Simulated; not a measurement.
# Stack of 1T-CaCl2 under antimonene, shifted by a third of the diagonal in a perpendicular field, part 2 of 2

Wanted: the out-of-plane response of the stack of 1T-CaCl2 under antimonene, shifted by a third of the diagonal. A positive field points along +c.

Plane-wave DFT, PBE-D3(BJ), built-in PAW.

So far. Step 2 (Relaxation): The lattice constant a goes from 3.941 to 4.084 Å.

### Step 3. Single point, field 0, start network

A sawtooth potential applies the field, turning back in the middle of the vacuum. With the dipole correction the typed value is the field outside the slab. The induced dipole is small, so the SCF threshold is tight.

The cell differs from the one that the last finished run ended in (c 46.847 → 25.569 Å).

Contents of input.yaml:

```yaml
crystal:
  lattice:
    - [4.0842918498, 0.0, 0.0]
    - [-2.0421459249, 3.5371004984, 0.0]
    - [0.0, 0.0, 25.5689541535]
  atoms:
    - { symbol: Cl, position: [0.6666666667, 0.3333333333, 0.3519893675] }
    - { symbol: Ca, position: [0.0, 0.0, 0.4071789429] }
    - { symbol: Cl, position: [0.3333333333, 0.6666666667, 0.4617684273] }
    - { symbol: Sb, position: [0.0, 0.0, 0.5839244922] }
    - { symbol: Sb, position: [0.6666666667, 0.3333333333, 0.6480106325] }
kpoints:
  mp_grid: { grid: [12, 12, 1] }
  band_path:
    path: [[0, 0, 0], [0.5, 0, 0], [0.33333333, 0.33333333, 0], [0, 0, 0]]
    npoints: 16
hamiltonian:
  xc: pbe
  dispersion: d3bj
scf:
  occupations: { method: fermi_dirac, width: 0.02585 }
  convergence: { dr2_threshold: 1.0e-10 }
efield:
  axis: 3
  dipole_correction: true
  ramp_position: 0.97
  ramp_width: 0.06
  amplitude: 0
output:
  dos: { projected: true, e_range: [-6, 5] }
  write_potential: true
  write_density: true
  volumetric_format: npy
  elf: true
```

Command:

```
$ dft run input.yaml --threads 2 --pin off --max-ram 3072MiB --backend cpu --events-out ev --progress --plain --runs-dir out
```

Numbers of over 12 decimals in the logs are rounded to 6 here.

Output:

```text
[...]
Crystal: 5 atoms, lattice volume = 369.383 Å³
Basis set: ecut = 420 eV, 7177 PW (Γ)
Bands: 33, of which v1, the nominal top of the filled ones, is band 27 counted from 1 (26 counted from 0)
Symmetry: 6 space group operations
[...]
k-points: 19 of 144 (time reversal used)
[...]
SCF iter   1: F=—  HF=-16952.998160 eV  |F-HF|=—  |Δ(HF+E_count)|=         —  Δρ=9.46e-4  dr2=5.32e-2  ethr=1.77e-3  p=0.048 e·Å  D=2.37e-2 V/Å  ΔV_dip=-0.61 eV  dr2_dipole=1.84e-2  V_vac-E_F(+/−)=4.21/4.81 eV  ⟨swp⟩=14.6  Hψ=4270  notcnv=0  defer=2
efield: sawtooth ramp at fractional position 0.9700 (set: `efield.ramp_position`, or a place that a band, a saddle search or an elastic batch's reference lends), width 0.0600; the density the first Hamiltonian is built on has a dipole p = 0.048 e·Å; the dipole correction subtracts the counter field D = 2.37e-2 V/Å, which shifts the + side's vacuum level by -0.61 eV against the − side's; the planar-averaged density in the ramp window peaks in size at 7.4e-6 e/Å³
[...]
SCF iter   2: F=—  HF=-16952.993645 eV  |F-HF|=—  |Δ(HF+E_count)|=   4.51e-3  Δρ=1.25e-3  dr2=4.06e-2  ethr=9.86e-5  p=-0.004 e·Å  D=-2.01e-3 V/Å  ΔV_dip=0.05 eV  dr2_dipole=2.64e-3  V_vac-E_F(+/−)=4.29/4.24 eV  ⟨swp⟩=3.3  Hψ=1205  notcnv=0  defer=33
[...]
SCF iter  11: F=-16952.988338 eV  HF=-16952.988338 eV  |F-HF|=7.28e-12  |Δ(HF+E_count)|=  1.13e-10  Δρ=4.22e-8  dr2=1.40e-11  ethr=1.00e-12  p=-0.006 e·Å  D=-2.83e-3 V/Å  ΔV_dip=0.07 eV  dr2_dipole=1.95e-12  V_vac-E_F(+/−)=4.13/4.06 eV  ⟨swp⟩=10.7  Hψ=1784  notcnv=0
SCF 1 converged in 11 iterations: F = -16952.988338 eV  dr2 = 1.40e-11
[...]
NSCF: frozen V_eff on 49 k-points
efield: sawtooth ramp at fractional position 0.9700 (kept from the solve that this one continues, or follows in the run), width 0.0600; the density the first Hamiltonian is built on has a dipole p = -0.006 e·Å; the dipole correction subtracts the counter field D = -2.83e-3 V/Å, which shifts the + side's vacuum level by +0.07 eV against the − side's; the planar-averaged density in the ramp window peaks in size at 2.0e-7 e/Å³
[...]
SCF converged after 11 iterations
Free energy (F): -16952.988338 eV
[...]
Internal energy: -16952.988338 eV  (E = F + TS)
E sigma→0 (E₀):  -16952.988338 eV
Fermi energy:    0.410434 eV
Dipole field:    D = -0.002835 V/Å  (p = -0.005788 e·Å, saw-weighted, corrected)
Work function:   Φ+ = 4.1338 eV   Φ− = 4.0613 eV
Levels:          The Fermi level and band energies are counted from a zero that moves with the ramp; work functions are not
[...]
--- Band table (eV; the first three rows and the last of 19) ---
  k-point 0: bands = [... 23 lower, -3.8717, -0.8088, -0.2285, -0.2285, 1.4462, 2.5451, 2.5451, 2.6478, ... 2 higher]
  k-point 1: bands = [... 23 lower, -3.8596, -0.9610, -0.7702, -0.4034, 1.9024, 2.4599, 2.6650, 2.6953, ... 2 higher]
  k-point 2: bands = [... 23 lower, -3.8040, -2.0308, -0.7905, -0.7387, 1.5743, 2.4974, 2.9624, 2.9644, ... 2 higher]
  k-point 18: bands = [... 23 lower, -4.1945, -3.7481, -2.1037, -2.1033, 1.2516, 2.7883, 3.1836, 3.2394, ... 2 higher]
```

Run time: 54 s. Hardware: 2 threads of Intel Xeon at 2.50GHz (Skylake/Cascade Lake), shared host; peak memory 0.74 GiB; 94 s of CPU time.

This step gave:

```
gap on the k-mesh                  : 1.307 eV
dipole along the normal            : -0.005788 e·Å
gap along the path                 : 1.296 eV
smallest direct gap along the path : 1.675 eV
step between the vacuum levels     : 0.07250 eV
ionisation energy, upper face      : 4.773 eV
electron affinity, upper face      : 3.477 eV
ionisation energy, lower face      : 4.700 eV
gap, the smaller of path and mesh  : 1.296 eV
```

Running mean over a fixed 2.7 Å (it still follows the layers) of the planar mean; the ramp of the sawtooth is left out. Electron's electrostatic potential energy less the Fermi level against z:

z (Å), electron's electrostatic potential energy less the Fermi level (eV) and a bar from the least value:
```
      3.0       4.06 ##############################
      3.5       4.06 ##############################
      4.0       4.06 ##############################
      4.5       4.06 ##############################
      5.0       4.06 ##############################
      5.5       4.06 ##############################
      6.0       4.05 ##############################
      6.5       3.98 ##############################
      7.0       3.63 #############################
      7.5       2.38 #########################
      8.0       0.56 ####################
      8.5      -1.14 ###############
      9.0      -3.23 #########
      9.5      -5.31 ###
     10.0      -6.22 
     10.5      -6.36 
     11.0      -6.06 #
     11.5      -4.71 #####
     12.0      -2.53 ###########
     12.5      -0.89 ################
     13.0      -0.01 ##################
     13.5       0.10 ##################
     14.0      -0.86 ################
     14.5      -2.41 ###########
     15.0      -4.02 #######
     15.5      -5.25 ###
     16.0      -5.23 ###
     16.5      -4.01 #######
     17.0      -2.36 ###########
     17.5      -0.62 ################
     18.0       1.22 ######################
     18.5       2.85 ##########################
     19.0       3.76 #############################
     19.5       4.03 ##############################
     20.0       4.11 ##############################
     20.5       4.13 ##############################
     21.0       4.13 ##############################
     21.5       4.13 ##############################
     22.0       4.13 ##############################
     22.5       4.13 ##############################
```

The density of states has structure finer than the step of the table below, so its rows give means over 0.25 eV, whole bins alone (the curve runs from -6 to 2.05 eV). Peaks (eV: height): -5.780: 9.46, -5.530: 47.6, -5.060: 22.3, -4.840: 14.5, -4.730: 24.2, -3.680: 15.8, 2.020: 10.6.

Density of states against energy, zero at the Fermi level of the run, which the smearing sets inside the gap; means over each step:

energy (eV), density of states (states/eV a cell) and a bar:
```
    -5.75        5.4 #################
    -5.50        8.6 ############################
    -5.25        2.8 #########
    -5.00        8.7 ############################
    -4.75        9.2 ##############################
    -4.50        6.6 #####################
    -4.25        4.3 ##############
    -4.00        0.7 ##
    -3.75        3.4 ###########
    -3.50        1.7 ######
    -3.25        0.8 ###
    -3.00        1.8 ######
    -2.75        1.8 ######
    -2.50        1.5 #####
    -2.25        2.4 ########
    -2.00        2.7 #########
    -1.75        1.9 ######
    -1.50        1.8 ######
    -1.25        2.8 #########
    -1.00        0.6 ##
    -0.75        0.3 #
    -0.50        0.0 
    -0.25        0.0 
     0.00        0.0 
     0.25        0.0 
     0.50        0.0 
     0.75        0.7 ##
     1.00        2.1 #######
     1.25        3.4 ###########
     1.50        2.2 #######
     1.75        1.7 ######
```

Projected DOS per atom over height of the atomic layer and energy from the Fermi level. Layers: Cl Ca Cl Sb Sb from below.

Values in states/eV, 22 rows by 5 columns, each cell a mean:
```
0.02 0.07 0.03 0.86 0.98
0.01 0.02 0.01 0.76 0.74
0.00 0.01 0.01 1.38 1.32
0.00 0.00 0.01 0.49 0.48
0.00 0.00 0.00 0.00 0.00
0.00 0.00 0.00 0.00 0.00
0.00 0.00 0.00 0.00 0.00
0.00 0.00 0.00 0.08 0.08
0.00 0.01 0.03 0.77 0.76
0.00 0.00 0.02 0.95 0.97
0.00 0.00 0.02 0.94 0.95
0.00 0.00 0.03 1.26 1.27
0.00 0.00 0.01 0.73 0.75
0.00 0.00 0.04 0.92 0.96
0.00 0.00 0.04 0.45 0.50
0.02 0.00 0.15 1.28 1.39
0.01 0.00 0.05 0.31 0.34
3.47 0.02 2.34 0.09 0.04
5.06 0.05 3.33 0.14 0.05
2.62 0.04 3.88 0.06 0.02
2.76 0.13 3.30 0.09 0.04
1.56 0.39 2.12 0.03 0.02
```
Columns: height of the atomic layer (Å) from 9 to 16.6 (not evenly spaced); rows upwards: energy from the Fermi level (eV) from -5.96 to 2.05.

The electronic bands at the labelled points (eV, zero at the Fermi level of the run, which the smearing sets inside the gap):

```
  point  band 24  band 25  band 26  band 27  band 28  band 29  band 30  band 31
      Γ    -4.28    -1.22    -0.64    -0.64     1.04     2.13     2.13     2.24
halfway    -4.24    -3.27    -1.61    -1.22     0.75     1.92     2.68     2.80
      M    -4.60    -3.65    -2.23    -2.15     1.00     1.46     1.91     2.87
halfway    -4.58    -3.80    -2.80    -2.17     1.32     2.02     2.28     2.54
      K    -4.60    -4.16    -2.51    -2.51     0.84     2.38     2.77     2.83
halfway    -4.25    -3.28    -2.53    -1.21     1.55     2.10     2.19     2.41
      Γ    -4.28    -1.22    -0.64    -0.64     1.04     2.13     2.13     2.24
```

Valence density in the ca plane at fractional y = 0.333, with atoms of Cl and Sb within 0.2 Å of it. It is the smooth field of the valence electrons, not physical close to the nuclei.

Values in units of 1e0 e/Å³, 6 rows by 16 columns, each cell a mean:
```
0.0 0.0 0.0 0.0 0.0 0.0 0.2 0.7 0.2 0.1 0.1 0.0 0.0 0.2 0.6 0.7
0.0 0.0 0.0 0.0 0.0 0.0 0.6 1.3 0.7 0.0 0.0 0.0 0.0 0.1 4.5 7.1
0.0 0.0 0.0 0.0 0.0 0.0 0.5 1.4 0.6 0.0 0.0 0.0 0.0 0.1 2.9 4.4
0.0 0.0 0.0 0.0 0.0 0.0 0.1 0.4 0.2 0.1 0.1 0.0 0.1 0.2 0.4 0.4
0.0 0.0 0.0 0.0 0.0 0.0 0.0 0.0 0.1 0.2 0.2 0.1 0.1 0.2 0.2 0.1
0.0 0.0 0.0 0.0 0.0 0.0 0.0 0.1 0.1 0.2 0.2 0.1 0.1 0.2 0.2 0.1
```
Columns run along c (16.0 Å, from fractional 0.07 to 0.69 of the cell), rows up along a (4.1 Å). Atoms in or near the plane, at fractional coordinates: Cl at (0.35, 0.67), Sb at (0.65, 0.67).

Electrostatic potential energy in the ca plane at fractional y = 0.333, with atoms of Cl and Sb within 0.2 Å of it. With pseudopotentials it is smooth inside the atoms' cores, unlike the true potential.

Values in eV, 6 rows by 16 columns, each cell a mean:
```
  4   5   4  -6  -5   0   2   4   4   2  -4 -16  -3   4   5   5
  5   5   3 -24 -19   2   3   4   4   3 -14 -26 -12   4   5   5
  5   5   3 -21 -17   2   3   4   4   3 -12 -26 -10   4   5   5
  4   4   4  -1  -2   0   2   4   3   1  -2  -9   0   4   5   5
  4   4   4   3  -1  -4  -1   3   3  -3  -1   2   3   4   4   5
  4   4   4   3  -1  -3   0   3   3  -2  -1   1   3   4   4   5
```
Columns run along c (16.0 Å, from fractional 0.21 to 0.84 of the cell; values clipped at the 3rd and 97th percentile), rows up along a (4.1 Å). Atoms in or near the plane, at fractional coordinates: Cl at (0.35, 0.67), Sb at (0.65, 0.67).

ELF in the ca plane at fractional y = 0.333, with atoms of Cl and Sb within 0.2 Å of it. It is the smooth field of the valence electrons, not physical close to the nuclei.

Ten even steps from '0' (0.00) to '9' (0.89), each cell a mean:
```
00000000000000013578986200134310013445654456
00000000000000025899999730001000001234533235
00000000000000136999679851000000000123320014
00000000000000136998369961000000000023320003
00000000000000136899789851000000000124331014
00000000000000024799999620011100001235543345
00000000000000012578885200145420013455665456
00000000000000000134431000267630025655555444
00000000000000000000000000278741036654443211
00000000000000000000000000278741036654443211
00000000000000000235541000267630025655565554
```
Columns run along c (16.0 Å, from fractional 0.07 to 0.69 of the cell), rows up along a (4.1 Å). Atoms in or near the plane, at fractional coordinates: Cl at (0.35, 0.67), Sb at (0.65, 0.67).

The gap is 1.30 eV, with the valence edge 4.77 eV and the conduction edge 3.48 eV under the upper vacuum level. Spin-orbit coupling, left out in this run, matters for the bands of elements this heavy.

### Step 4. Atoms held, field 0.1 V/Å

Edit input.yaml of step 3 so:

```diff
@@ -25,7 +25,6 @@
   dipole_correction: true
-  ramp_position: 0.97
-  ramp_width: 0.06
-  amplitude: 0
+  ramp_position: 0.9644
+  ramp_width: 0.0857
+  amplitude: 0.1
 output:
-  dos: { projected: true, e_range: [-6, 5] }
   write_potential: true
@@ -33,2 +32 @@
   volumetric_format: npy
-  elf: true
```

Output:

```text
[...]
Crystal: 5 atoms, lattice volume = 369.383 Å³
Basis set: ecut = 420 eV, 7177 PW (Γ)
Bands: 33, of which v1, the nominal top of the filled ones, is band 27 counted from 1 (26 counted from 0)
Symmetry: 6 space group operations
[...]
k-points: 19 of 144 (time reversal used)
[...]
k-point 0: bands = [... 23 lower, -3.9235, -0.7211, -0.1407, -0.1407, 1.5307, 2.5761, 2.6061, 2.6061, ... 2 higher]
  k-point 1: bands = [... 23 lower, -3.9084, -0.8705, -0.6853, -0.3156, 1.9852, 2.5245, 2.6167, 2.7239, ... 2 higher]
  k-point 2: bands = [... 23 lower, -3.8537, -1.9433, -0.7028, -0.6513, 1.6621, 2.4506, 2.9513, 2.9703, ... 2 higher]
  k-point 18: bands = [... 23 lower, -4.2722, -3.6729, -2.0216, -2.0112, 1.3388, 2.7803, 3.1510, 3.1900, ... 2 higher]
[key lines of the parts left out:]
SCF converged after 12 iterations
Free energy (F): -16952.990974 eV
Fermi energy:    0.498160 eV
Dipole field:    D = 0.028660 V/Å  (p = 0.058504 e·Å, saw-weighted, corrected)
```

Run time: 55 s. Hardware: 2 threads; peak memory 0.66 GiB; 100 s of CPU time.

The dipole is 0.0585 e·Å, 0.0643 e·Å from its value without field, and the gap 1.296 eV.

### Step 5. Atoms held, field -0.1 V/Å

Edit input.yaml of step 4 so:

```diff
@@ -27,3 +27,3 @@
   ramp_width: 0.0857
-  amplitude: 0.1
+  amplitude: -0.1
 output:
```

Output:

```text
[...]
Crystal: 5 atoms, lattice volume = 369.383 Å³
Basis set: ecut = 420 eV, 7177 PW (Γ)
Bands: 33, of which v1, the nominal top of the filled ones, is band 27 counted from 1 (26 counted from 0)
Symmetry: 6 space group operations
[...]
k-points: 19 of 144 (time reversal used)
[...]
k-point 0: bands = [... 23 lower, -3.8183, -0.8992, -0.3187, -0.3187, 1.3579, 2.4637, 2.4637, 2.7087, ... 2 higher]
  k-point 1: bands = [... 23 lower, -3.8103, -1.0544, -0.8572, -0.4936, 1.8144, 2.3800, 2.6237, 2.7107, ... 2 higher]
  k-point 2: bands = [... 23 lower, -3.7541, -2.1207, -0.8807, -0.8285, 1.4836, 2.5407, 2.9165, 2.9236, ... 2 higher]
  k-point 18: bands = [... 23 lower, -4.1170, -3.8213, -2.1979, -2.1880, 1.1618, 2.7826, 3.1399, 3.2551, ... 2 higher]
[key lines of the parts left out:]
SCF converged after 12 iterations
Free energy (F): -16952.992133 eV
Fermi energy:    0.320030 eV
Dipole field:    D = -0.034356 V/Å  (p = -0.070133 e·Å, saw-weighted, corrected)
```

Elapsed: 55 s, on 2 threads; peak memory 0.67 GiB.

The dipole is -0.0701 e·Å, -0.0643 e·Å from its value without field, and the gap 1.295 eV.

### Step 6. Response, atoms held

This step: plane-wave DFT, PBE-D3(BJ), built-in PAW; response to a field along the normal, atoms held.

The dipoles give the slope, and the difference of two potentials shows where the field is screened.

Numbers from this step:

| Item | Value |
| --- | --- |
| equivalent conductor thickness p/(ε₀AE) | 8.056 Å |
| distance between the outer atoms | 7.569 Å |

Table of dipole of the cell by applied field:

```
applied field (V/Å)  dipole of the cell (e·Å)
            -0.1000                   -0.0701
             0.0000                  -0.00579
             0.1000                    0.0585
```

Local field over the applied field, running mean. From the potentials at -0.1 and 0.1 V/Å; running mean over 2.8 Å. Local field over applied field against z:

z (Å), local field over applied field and a bar:
```
      4.5      1.000 ##############################
      5.0      0.998 ##############################
      5.5      0.994 ##############################
      6.0      0.982 #############################
      6.5      0.946 ############################
      7.0      0.866 ##########################
      7.5      0.745 ######################
      8.0      0.610 ##################
      8.5      0.484 ##############
      9.0      0.385 ###########
      9.5      0.317 #########
     10.0      0.285 ########
     10.5      0.279 ########
     11.0      0.288 ########
     11.5      0.313 #########
     12.0      0.343 ##########
     12.5      0.360 ##########
     13.0      0.355 ##########
     13.5      0.327 #########
     14.0      0.266 #######
     14.5      0.172 ####
     15.0      0.081 ##
     15.5      0.030 
     16.0      0.027 
     16.5      0.080 ##
     17.0      0.193 #####
     17.5      0.345 ##########
     18.0      0.509 ###############
     18.5      0.668 ####################
     19.0      0.807 ########################
     19.5      0.905 ###########################
     20.0      0.958 #############################
     20.5      0.983 #############################
     21.0      0.993 ##############################
```

Electrons, planar mean, per unit field. Table of induced electron density by z:

```
z (Å)  induced electron density (e/Å³ per V/Å)
  4.5                                   1.0e-6
  5.0                                   4.1e-6
  5.5                                   1.6e-5
  6.0                                   5.7e-5
  6.5                                   1.9e-4
  7.0                                   6.1e-4
  7.5                                  0.00163
  8.0                                  0.00312
  8.5                                  0.00237
  9.0                                   5.6e-4
  9.5                                  -5.5e-4
 10.0                                  -8.4e-4
 10.5                                   2.5e-4
 11.0                                   9.3e-4
 11.5                                   2.5e-4
 12.0                                  -8.8e-4
 12.5                                 -0.00199
 13.0                                  -5.6e-4
 13.5                                  0.00171
 14.0                                  0.00220
 14.5                                  0.00117
 15.0                                   9.7e-4
 15.5                                   2.5e-4
 16.0                                  -2.9e-4
 16.5                                  -8.5e-4
 17.0                                 -0.00106
 17.5                                 -0.00262
 18.0                                 -0.00307
 18.5                                 -0.00197
 19.0                                  -9.7e-4
 19.5                                  -4.3e-4
 20.0                                  -1.8e-4
 20.5                                  -7.2e-5
 21.0                                  -2.7e-5
```

The smaller of the gaps on the path and on the k-mesh, counted as 0 under 0.03 eV. The gap stays at 1.30 eV for applied field from -0.1 to 0.1 V/Å.

By hand: between -0.1 and 0.1 V/Å the dipole changes by 0.1286 e·Å, a slope of 0.6432 e·Å²/V. A perfect conductor of thickness t has p = ε₀AEt, so t = 180.95 × 0.6432 / 14.447 = 8.06 Å (e/ε₀ = 180.95 V·Å, A in Å²).

The induced dipole is that of a conductor 8.06 Å thick.

### Step 7. Summary of results

| Item | Value |
| --- | --- |
| gap without field | 1.30 eV |
| ionisation energy, upper face | 4.77 eV |
| electron affinity, upper face | 3.48 eV |
| step between the vacuum levels | 0.0725 eV |
| equivalent conductor thickness, atoms held | 8.06 Å |

**Reading.** The induced dipole equals that of a perfect conductor 8.06 Å thick, while the outer atoms lie 7.57 Å apart; an out-of-plane ε follows only once a thickness t is chosen, by 1 − 1/ε = 8.06 Å / t. The two faces differ: the vacuum level above lies 0.07 eV higher than the one below. The gap stays within 0.01 eV of 1.30 eV over the fields run, up to 0.1 V/Å in size. Semilocal functionals give gaps that are too small, and excitons are not included. Spin-orbit coupling is left out, which matters for the bands of elements this heavy.

[Logs are printed without paths, hosts, clocks, repeated set-up lines and the standing remarks that a program may print on its own settings, such as how far it seeks lower states.]

[Hosts, paths, dates, database ids (printed as entryN), source tags and the programs' standing remarks are cut or masked in the printed files.]

[Maps of the electrostatic potential energy from the program leave out the sawtooth potential of an applied field or a dipole correction, so their vacuum need not be flat; planar profiles and work functions include it.]
